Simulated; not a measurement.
**KSrH3 (model cell, started as cubic perovskite with Sr in the octahedra): phonons and vibrational spectra**

Symmetry: Pm-3m, No. 221, cubic system. Conventional cell: a = 4.721 Å, b = 4.721 Å, c = 4.721 Å, α = 90.00°, β = 90.00°, γ = 90.00°. Nearest to K lie 12 H at 3.34 Å. Nearest to Sr lie 6 H at 2.36 Å. Nearest to H lie 2 Sr at 2.36 Å. Farther neighbours are not listed.

```xyz
5
Lattice="4.7212 0.0000 0.0000 0.0000 4.7212 0.0000 0.0000 0.0000 4.7212" Properties=species:S:1:pos:R:3 pbc="T T T"
K     0.0000    0.0000    0.0000
Sr    2.3606    2.3606    2.3606
H     2.3606    2.3606    0.0000
H     2.3606    0.0000    2.3606
H     0.0000    2.3606    2.3606
```

* method: DFT PBEsol, scalar-relativistic, plane waves, PAW; PAW set soft_1
* program: unnamed code
* settings of one run: cutoff 420 eV, 4×4×4 k-mesh, 2×2×2 q-mesh, fixed occupations, PAW set soft 1
* cost: 5 runs, 45 s in all on 4 threads of Arm Neoverse V1, shared host (the runs of this entry)
* notes: The structure was built from a prototype and need not be the compound’s stable phase. The program’s warnings: vibrations at or below zero. The PAW files were made for PBE and serve the other functionals too. The starting cell was built on a prototype and not taken from a measurement, so the phase need not exist. With the macroscopic field of the longitudinal modes the top of the zone-centre spectrum lies at 1229 cm⁻¹, against 1149 cm⁻¹ without it. These are harmonic frequencies at zero temperature: anharmonic shifts, linewidths and thermal expansion are left out.
* space group after relaxation (within 0.01 Å): Pm-3m
* volume per atom: 21.0 Å³
* gap on the k-mesh: 2.52 eV
* highest optical mode at the zone centre (no LO-TO term): 1149 cm⁻¹
* top of the zone-centre spectrum with the field: 1229 cm⁻¹
* lowest optical zone-centre mode: -178 cm⁻¹
* mean high-frequency dielectric constant: 3.15
* largest Born charge (third of the trace): 1.72 e
* lowest mode on the q mesh (acoustic modes at Γ apart): -354 cm⁻¹
* highest frequency on the path or at a solved wavevector: 1303 cm⁻¹
* imaginary modes on the 2×2×2 q mesh: yes

Modes are clearly imaginary (beyond 10i cm⁻¹) at 4 of the 4 irreducible wavevectors, most at q = (-0.5, -0.5, -0.5) (353.8i cm⁻¹), so this structure is not a minimum of the energy. Without the field, the optical modes at Γ span -178 to 1149 cm⁻¹ (negative means imaginary).

[Logs are printed without paths, hosts, clocks, repeated set-up lines and the standing remarks that a program may print on its own settings, such as how far it seeks lower states.]

[Hosts, paths, dates, database ids (printed as entryN), source tags and the programs' standing remarks are cut or masked in the printed files.]
